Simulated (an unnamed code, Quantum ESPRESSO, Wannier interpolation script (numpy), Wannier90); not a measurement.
# honeycomb Sn sheet capped with Cl on both sides: intrinsic spin Hall effect

Wanted: a Wannier model of honeycomb Sn sheet capped with Cl on both sides with spin–orbit coupling and its spin Hall conductivity.

Method: PBE, plane waves, spinors with spin–orbit coupling; Wannier interpolation on the unnamed code's states.

## (1) Set-up

The cell holds 4 atoms: 2 Sn and 2 Cl. Its edges and angles: a = 5.021 Å, b = 5.021 Å, c = 18.320 Å, α = 90.0°, β = 90.0°, γ = 120.0°. own sheet built from covalent radii, 13 A of vacuum; start for a relaxation. Vacuum lies along c.

 

## (2) Coarse relaxation

The built sheet is only a guess, so atoms and in-plane cell are relaxed first, cheaply: no spin–orbit coupling and a coarse mesh. The height of the cell is held.

Contents of input.yaml:

```yaml
crystal:
  lattice:
    - [5.020776, 0.0, 0.0]
    - [-2.510388, 4.348119, 0.0]
    - [0.0, 0.0, 18.32]
  atoms:
    - { symbol: Sn, position: [0.33333333, 0.66666667, 0.51364629] }
    - { symbol: Sn, position: [0.66666667, 0.33333333, 0.48635371] }
    - { symbol: Cl, position: [0.33333333, 0.66666667, 0.64519651] }
    - { symbol: Cl, position: [0.66666667, 0.33333333, 0.35480349] }
kpoints:
  mp_grid: { grid: [4, 4, 1] }
scf:
  occupations: { method: fermi_dirac, width: 0.05 }
  max_iter: 100
hamiltonian:
  xc: pbe
relax:
  adjacent_minimum: "off"
  f_tol: 0.05
  max_steps: 40
  cell: { fix: [c, alpha, beta] }
```

On the command line:

```bash
> dft run input.yaml --threads 4 --pin off --max-ram 10240MiB --backend cpu --events-out ev --progress --plain --runs-dir out
```

Numbers of over 12 decimals in the logs are rounded to 6 here.

The program printed:

```text
Engine: dft, aarch64-unknown-linux-gnu
Pseudopotentials: kind: paw
Pseudopotential: Sn, paw, valence charge 14, recommended cutoff 420 eV (normal), Sn.paw
Pseudopotential: Cl, paw, valence charge 7, recommended cutoff 420 eV (normal), Cl.paw
Functional definition: PBE
  parameter kappa = 0.804
  parameter beta = 0.066725
  exchange = pbe_x(kappa = kappa, mu = beta*pi^2/3)
[...]
cell:  # Å, volume = 396.9824 Å³
    - [5.002160, 0, 0]
    - [-2.501080, 4.331998, 0]
    - [0, 0, 18.32]
  atoms:
    - { symbol: Sn, position: [0.333333, 0.666667, 0.517251] }
    - { symbol: Sn, position: [0.666667, 0.333333, 0.482749] }
    - { symbol: Cl, position: [0.333333, 0.666667, 0.647264] }
    - { symbol: Cl, position: [0.666667, 0.333333, 0.352736] }
[key lines of the parts left out:]
SCF converged after 5 iterations
Free energy (F): -14209.725028 eV
Fermi energy:    -2.890333 eV
P = ⅓ Tr σ = -0.0441 GPa (-0.441 kbar)
```

The job ended after 3.6 s (4 threads of Arm Neoverse V2, shared host; peak memory 0.59 GiB; 12 s of CPU time).

The steps of the relaxation:

```tsv
step	energy less that of the first step (eV)	largest force component (eV/Å)	pressure (GPa)	volume (Å³)
1	0.0000	0.4597	-0.13	399.94
2	0.0602	0.5240	-0.31	398.95
3	-0.0201	0.1268	0.05	398.31
4	-0.0219	0.0253	-0.04	396.98
5*	-0.0218	0.0254	-0.04	396.98
```

Relaxation steps marked * repeat the geometry before them on a plane-wave basis chosen anew for their cell, so energy and pressure can jump there. Relaxation step 2 was tried and not accepted.

The run keeps the 12 symmetry operations that it works with, so distortions that break them were not tested.

```tsv
cell as run	before	after	change
a (Å)	5.021	5.002	-0.4 %
b (Å)	5.021	5.002	-0.4 %
```

The atoms that moved most (Å, along periodic axes as changes of fractional coordinates times the final cell, across vacuum about the mean position):

```tsv
atom	dx	dy	dz	length
Sn2	0.000	0.000	-0.066	0.066
Sn1	0.000	0.000	0.066	0.066
Cl3	0.000	0.000	0.038	0.038
Cl4	0.000	0.000	-0.038	0.038
```

Final coordinates:

```xyz
4
Lattice="5.0022 0.0000 0.0000 -2.5011 4.3320 0.0000 0.0000 0.0000 18.3200" Properties=species:S:1:pos:R:3
Sn    0.0000    2.8880    9.4760
Sn    2.5011    1.4440    8.8440
Cl    0.0000    2.8880   11.8579
Cl    2.5011    1.4440    6.4621
```

## (3) Relaxation

A finer mesh and a tighter force limit carry the relaxation on; a new start also renews the basis for the changed cell.

Contents of input.yaml:

```yaml
crystal:
  lattice:
    - [5.0021599125, 0.0, 0.0]
    - [-2.5010799563, 4.331997558, 0.0]
    - [0.0, 0.0, 18.32]
  atoms:
    - { symbol: Sn, position: [0.3333333333, 0.6666666667, 0.5172505304] }
    - { symbol: Sn, position: [0.6666666667, 0.3333333333, 0.4827494696] }
    - { symbol: Cl, position: [0.3333333333, 0.6666666667, 0.6472644041] }
    - { symbol: Cl, position: [0.6666666667, 0.3333333333, 0.3527355959] }
kpoints:
  mp_grid: { grid: [6, 6, 1] }
scf:
  occupations: { method: fermi_dirac, width: 0.05 }
  max_iter: 100
hamiltonian:
  xc: pbe
relax:
  adjacent_minimum: "off"
  f_tol: 0.01
  max_steps: 60
  cell: { fix: [c, alpha, beta] }
```

The program printed:

```text
[...]
Crystal: 4 atoms, lattice volume = 396.982 Å³
Basis set: ecut = 420 eV, 7759 PW (Γ), exchange–correlation on 72×72×250 points (8 copies of the dense FFT grid, shifted against one another)
Bands: 26, of which v1, the nominal top of the filled ones, is band 21 counted from 1 (20 counted from 0)
Symmetry: 12 space group operations
[...]
k-points: 7 of 36
[...]
--- Relaxed structure (4 steps of the walk, 4 accepted, 1 SCFs on fresh bases) ---
[...]
cell:  # Å, volume = 389.1555 Å³
    - [4.952603, 2.8581467837318693e-11, 0]
    - [-2.476302, 4.289080, 0]
    - [0, 0, 18.32]
  atoms:
    - { symbol: Sn, position: [0.333333, 0.666667, 0.518003] }
    - { symbol: Sn, position: [0.666667, 0.333333, 0.481997] }
    - { symbol: Cl, position: [0.333333, 0.666667, 0.647763] }
    - { symbol: Cl, position: [0.666667, 0.333333, 0.352237] }
[key lines of the parts left out:]
SCF converged after 4 iterations
Free energy (F): -14209.775364 eV
Fermi energy:    -2.816352 eV
P = ⅓ Tr σ = -0.0026 GPa (-0.026 kbar)
```

Wall time 4.5 s (4 threads); peak memory 0.67 GiB; 16 s of CPU time.

The steps of the relaxation:

```tsv
step	energy less that of the first step (eV)	largest force component (eV/Å)	pressure (GPa)	volume (Å³)
1	0.0000	0.0444	-0.11	396.98
2	-0.0013	0.0654	-0.10	392.29
3	-0.0032	0.0712	0.09	386.40
4	-0.0041	0.0011	0.00	389.16
5*	-0.0038	0.0011	0.00	389.16
```

Relaxation steps marked * repeat the geometry before them on a plane-wave basis chosen anew for their cell, so energy and pressure can jump there.

The run keeps the 12 symmetry operations that it works with, so distortions that break them were not tested.

```tsv
cell as run	before	after	change
a (Å)	5.002	4.953	-1.0 %
b (Å)	5.002	4.953	-1.0 %
```

The atoms that moved most (Å, along periodic axes as changes of fractional coordinates times the final cell, across vacuum about the mean position):

```tsv
atom	dx	dy	dz	length
Sn1	0.000	0.000	0.014	0.014
Sn2	0.000	0.000	-0.014	0.014
Cl4	0.000	0.000	-0.009	0.009
Cl3	0.000	0.000	0.009	0.009
```

Final coordinates:

```xyz
4
Lattice="4.9526 0.0000 0.0000 -2.4763 4.2891 0.0000 0.0000 0.0000 18.3200" Properties=species:S:1:pos:R:3
Sn    0.0000    2.8594    9.4898
Sn    2.4763    1.4297    8.8302
Cl    0.0000    2.8594   11.8670
Cl    2.4763    1.4297    6.4530
```

The relaxations use PAW potentials, the runs below norm-conserving ones.

## (4) Self-consistent run

Without spin–orbit coupling the spin Hall conductivity of a non-magnetic crystal vanishes, so the run uses two-component states. It also sets the energy scale for the windows of the Wannier step. A path through the zone is solved too, as a test for the model.

Contents of input.yaml:

```yaml
crystal:
  lattice:
    - [4.9526033823, 0.0, 0.0]
    - [-2.4763016911, 4.2890803439, 0.0]
    - [0.0, 0.0, 18.32]
  atoms:
    - { symbol: Sn, position: [0.3333333333, 0.6666666667, 0.5180032775] }
    - { symbol: Sn, position: [0.6666666667, 0.3333333333, 0.4819967225] }
    - { symbol: Cl, position: [0.3333333333, 0.6666666667, 0.6477627444] }
    - { symbol: Cl, position: [0.6666666667, 0.3333333333, 0.3522372556] }
kpoints:
  mp_grid: { grid: [5, 5, 1] }
  band_path:
    path:
      - [0.0, 0.0, 0.0]
      - [0.5, 0.0, 0.0]
      - [0.3333333333, 0.3333333333, 0.0]
      - [0.0, 0.0, 0.0]
    npoints: 15
scf:
  occupations: { method: fermi_dirac, width: 0.05 }
  n_extra_bands: 12
  max_iter: 120
hamiltonian:
  xc: pbe
  pseudopotentials: { kind: nc_fr }
magnetization:
  noncollinear: true
  spin_orbit: true
basis:
  ecutwfc: 780.0
output:
  write_bands: true
  eigenvalues: true
checkpoint:
  write: ck
```

The program printed:

```text
Warning: basis.ecutwfc = 780 eV is below the records' recommended 979.609905 eV, and the density's cutoff is lower with it unless basis.ecutrho_ratio is high enough to keep the records' density cutoff: compare with a run at a higher cutoff
[...]
non-collinear run that drives no moment, with spin-orbit: no starting moment large enough to seed its density (crystal.atoms[].spin), no starting occupations that ask for one, no magnetisation constraint and no magnetic field, so the semilocal B_xc is pinned to zero
Crystal: 4 atoms, lattice volume = 389.156 Å³
Basis set: ecut = 780 eV, 19319 PW (Γ)
Bands: 54, of which v1, the nominal top of the filled ones, is band 42 counted from 1 (41 counted from 0)
Symmetry: 12 space group operations + 12 with time reversal
[...]
k-points: 5 of 25
Projection manifold: j_resolved (fully-relativistic pseudo-atomic orbitals)
[...]
SCF iter   1: F=—  HF=-5183.624922 eV  |F-HF|=—  |Δ(HF+E_count)|=         —  Δρ=1.69e-2  dr2=2.52e0  dr2_m=0.00e0 (ungated)  ethr=3.10e-3  |M|=0.00e0 ∫|m|=0.00e0 μB  |m|>n=0.0e0 m-floor=0.0e0 τ_xc=0.0e0  β_m=0.30  ⟨swp⟩=12.2  Hψ=875  notcnv=0  defer=4
[...]
spin=Noncollinear: Resta preconditioning applied to the charge; magnetization (m_x, m_y, m_z) channels mix plain (no charge-response kernel on spin).
SCF iter   2: F=—  HF=-5183.055957 eV  |F-HF|=—  |Δ(HF+E_count)|=   5.69e-1  Δρ=9.79e-3  dr2=5.79e-1  dr2_m=0.00e0 (ungated)  ethr=3.10e-3  |M|=0.00e0 ∫|m|=0.00e0 μB  |m|>n=0.0e0 m-floor=0.0e0 τ_xc=0.0e0  β_m=0.42  ⟨swp⟩=3.0  Hψ=222  notcnv=0  defer=24
[...]
SCF iter   8: F=-5182.939712 eV  HF=-5182.939712 eV  |F-HF|=1.61e-7  |Δ(HF+E_count)|=   8.54e-7  Δρ=4.76e-6  dr2=8.36e-8  dr2_m=0.00e0 (ungated)  ethr=2.38e-10  |M|=0.00e0 ∫|m|=0.00e0 μB  |m|>n=0.0e0 m-floor=0.0e0 τ_xc=0.0e0  ⟨swp⟩=14.8  Hψ=799  notcnv=0
SCF 1 converged in 8 iterations: F = -5182.939712 eV  dr2 = 8.36e-8
NSCF: frozen V_eff on 46 k-points
SCF converged after 8 iterations
Magnetization: |M| = 0.0000 μB,  M = (+0.0000, +0.0000, +0.0000) μB
Absolute magnetization: 0.0000 μB (∫|m|)
  site 0: m = (+0.0000, +0.0000, +0.0000) μB, |m| = 0.0000 μB  (R = 0.98 Å)
  site 1: m = (+0.0000, +0.0000, +0.0000) μB, |m| = 0.0000 μB  (R = 0.98 Å)
  site 2: m = (+0.0000, +0.0000, +0.0000) μB, |m| = 0.0000 μB  (R = 0.98 Å)
  site 3: m = (+0.0000, +0.0000, +0.0000) μB, |m| = 0.0000 μB  (R = 0.98 Å)
Free energy (F): -5182.939712 eV
[...]
Internal energy: -5182.938498 eV  (E = F + TS)
E sigma→0 (E₀):  -5182.939105 eV
Entropy (-TS):   -0.001214 eV (-0.303 meV/atom)
Fermi energy:    -2.769748 eV
[...]
--- Band table (eV; the first three rows and the last of 5) ---
  k-point 0: bands = [... 38 lower, -3.4438, -3.4438, -2.9540, -2.9540, -2.5975, -2.5975, -0.7881, -0.7881, ... 8 higher]
  k-point 1: bands = [... 38 lower, -4.3955, -4.3955, -3.1116, -3.1116, -1.5842, -1.5842, -0.5242, -0.5242, ... 8 higher]
  k-point 2: bands = [... 38 lower, -4.7638, -4.7638, -3.4514, -3.4514, -1.5492, -1.5492, 0.0905, 0.0905, ... 8 higher]
  k-point 4: bands = [... 38 lower, -4.7955, -4.7955, -3.9169, -3.9169, -0.2234, -0.2234, 0.5292, 0.5292, ... 8 higher]
```

Wall time 84 s (4 threads); peak memory 3.8 GiB; 5.6 min of CPU time.

The column dr2 measures how far the density is from self-consistency, as an energy; F and HF (Harris–Foulkes) agree once it is small.

Read from the output:

```
Fermi energy                      : -2.770 eV
gap, the smaller of mesh and path : 0.274 eV
```

The run, held to time reversal, converged; its Fermi energy lies at -2.77 eV on this program's zero.

The cutoff lies under the one recommended for these potentials, to save time; total energies need not be converged at it.

## (5) Topological invariants

The run restarts from the converged density, follows the filled states over planes of the zone, and reads parities where the symmetry of the state allows it.

input.yaml, the sections that differ from step 4:

```yaml
kpoints:
  mp_grid: { grid: [5, 5, 1] }
checkpoint:
  read: ck
output:
  topological_invariants: true
# crystal, scf, hamiltonian, magnetization, basis: as in step 4
```

The program printed:

```text
[...]
Crystal: 4 atoms, lattice volume = 389.156 Å³
Basis set: ecut = 780 eV, 19319 PW (Γ)
Bands: 54, of which v1, the nominal top of the filled ones, is band 42 counted from 1 (41 counted from 0)
Symmetry: 12 space group operations + 12 with time reversal
[...]
k-points: 5 of 25
[...]
--- Topological invariants of the lowest 42 bands, as many as the electrons (of this functional, at the state reached) ---
  two sampled axes: the sheet's index is ν = 1
  bands 42 and 43 are separated throughout the plane, as estimated from the states at the SCF's k-points
  smallest direct gap kept (no minimum is searched for): 0.3494 eV, known to 1.6e-3 eV, at k = (0.0250, 0.9750, 0.0000) in reciprocal vectors
  plane       ν
  k3 = 0      1
[key lines of the parts left out:]
Converged-ψ floor refinement (derivative, response, wavefunction or occupation consumer): ⟨swp⟩=7.8  Hψ=1316  notcnv=0
SCF converged after 3 iterations
Magnetization: |M| = 0.0000 μB,  M = (+0.0000, +0.0000, +0.0000) μB
Free energy (F): -5182.939712 eV
Fermi energy:    -2.769667 eV
```

The job ended after 51 s (4 threads; peak memory 2.7 GiB).

Planes of the zone:

```tsv
normal	place	result
b3	centre	ν = 1
```

Odd-parity filled bands at the time-reversal-invariant points:

```tsv
k	odd bands
(0.0, 0.0, 0.0)	20
(0.0, 0.5, 0.0)	22
(0.5, 0.0, 0.0)	22
(0.5, 0.5, 0.0)	22
```

The Z₂ index is 1: the filled bands are those of a quantum spin Hall system, with protected edge states across the direct gap.

## (6) Overlaps and projections

Hall sums need up to millions of k-points, far too many to solve directly. Wannier functions carry the Hamiltonian from a coarse mesh to any point. States in the frozen window are kept exactly on the mesh, and the wide outer window gives the s and p orbitals states to project on.

Trial orbitals: Sn 5s, Sn 5p, Cl 3s and Cl 3p (32 spinor functions). The windows are counted from -2.73 eV, midway between the highest filled and the lowest empty state of the run before: outer to 11.2 eV above it, frozen to 3.1 eV.

input.yaml: that of step 5 with these lines changed.

```diff
@@ -26,3 +26,12 @@
   read: ck
+  post_process_only: true
 output:
-  topological_invariants: true
+  wannier:
+    kmesh: [3, 3, 1]
+    projections:
+      - { species: Sn, l: s, shell: 5 }
+      - { species: Sn, l: p, shell: 5 }
+      - { species: Cl, l: s, shell: 3 }
+      - { species: Cl, l: p, shell: 3 }
+    seedname: w
+    disentanglement: { window: [-17.39, 8.51], frozen_window: [-17.39, 0.4] }
```

The program printed:

```text
[...]
Crystal: 4 atoms, lattice volume = 389.156 Å³
Basis set: ecut = 780 eV, 19319 PW (Γ)
Bands: 54, of which v1, the nominal top of the filled ones, is band 42 counted from 1 (41 counted from 0)
Symmetry: 12 space group operations + 12 with time reversal
[...]
k-points: 5 of 25
Projection manifold: j_resolved (fully-relativistic pseudo-atomic orbitals)
[...]
SCF 1: post-processed at a frozen density
[...]
WARN: eigensolver did not converge (k=0): 4 band(s) unlocked after 20 sweeps at ethr=1.10e-12 eV (storage-precision floor; scheduled 1.00e-12 eV) (lowest unlocked band 50, counted from 0; max residual 5.49e-4 eV among the unlocked bands, 5.49e-4 eV over every band; other slots of this pass that fall short are told together in one closing line; warning suppressed until the next SCF loop or pass starts)
WARN: eigensolver did not converge in 4 slots of this pass, the one above among them; of largest residual over every band (k=4): 2 band(s) unlocked (lowest unlocked band 52, counted from 0; max residual 1.11e-3 eV among the unlocked bands, 1.11e-3 eV over every band); of lowest unlocked band (k=0): band 50
the Wannier pass solved 5 of the 9 points of its mesh, and has the states at the others by symmetry: states obtained by the crystal's operations at points that were solved too leave a residual of 3.25e-13 eV (read by the count's bands and the next), within 1.11e-5 eV
[...]
post-processed at a frozen density (a non-self-consistent diagonalisation pass)
Frozen density: held to its close (this run's Kohn–Sham map moves it by 1.005 times the closing residual that it is held to, a close tighter than 2.5e-8 e/Å³ being held as that figure; up to 4 times is held)
Magnetization: |M| = 0.0000 μB,  M = (+0.0000, +0.0000, +0.0000) μB
Absolute magnetization: 0.0000 μB (∫|m|)
  site 0: m = (+0.0000, +0.0000, +0.0000) μB, |m| = 0.0000 μB  (R = 0.98 Å)
  site 1: m = (+0.0000, +0.0000, +0.0000) μB, |m| = 0.0000 μB  (R = 0.98 Å)
  site 2: m = (+0.0000, +0.0000, +0.0000) μB, |m| = 0.0000 μB  (R = 0.98 Å)
  site 3: m = (+0.0000, +0.0000, +0.0000) μB, |m| = 0.0000 μB  (R = 0.98 Å)
Free energy (F): -5182.939712 eV
[...]
Internal energy: -5182.938498 eV  (E = F + TS)
E sigma→0 (E₀):  -5182.939105 eV
Entropy (-TS):   -0.001214 eV (-0.303 meV/atom)
Fermi energy:    -2.769748 eV
[...]
--- Band table (eV; the first three rows and the last of 5) ---
  k-point 0: bands = [... 38 lower, -3.4438, -3.4438, -2.9540, -2.9540, -2.5975, -2.5975, -0.7881, -0.7881, ... 8 higher]
  k-point 1: bands = [... 38 lower, -4.3955, -4.3955, -3.1116, -3.1116, -1.5842, -1.5842, -0.5242, -0.5242, ... 8 higher]
  k-point 2: bands = [... 38 lower, -4.7638, -4.7638, -3.4514, -3.4514, -1.5492, -1.5492, 0.0905, 0.0905, ... 8 higher]
  k-point 4: bands = [... 38 lower, -4.7955, -4.7955, -3.9169, -3.9169, -0.2234, -0.2234, 0.5292, 0.5292, ... 8 higher]
```

Wall time 2.2 min (4 threads); peak memory 4.1 GiB.

The run warns that some states missed the solver's threshold; the test on the path below shows whether that reached the model.

The run wrote the overlaps, projections and energies for the next step.

(Part 1 of 2 ends here.)

[Logs and program files are shortened in this print: banners, set-up blocks, solver, clock and traceback lines can be left out without a mark of their own.]

[Logs are printed without paths, hosts, clocks, repeated set-up lines and the standing remarks that a program may print on its own settings, such as how far it seeks lower states.]

[Hosts, paths, dates, database ids (printed as entryN), source tags and the programs' standing remarks are cut or masked in the printed files.]

[Where a cell is said to come from a database of computed structures, the database is the Materials Project.]

[Lattice constants of own cells that a recipe calls measured were typed without a cited source.]

[This study's Quantum ESPRESSO runs used version 7.5.]
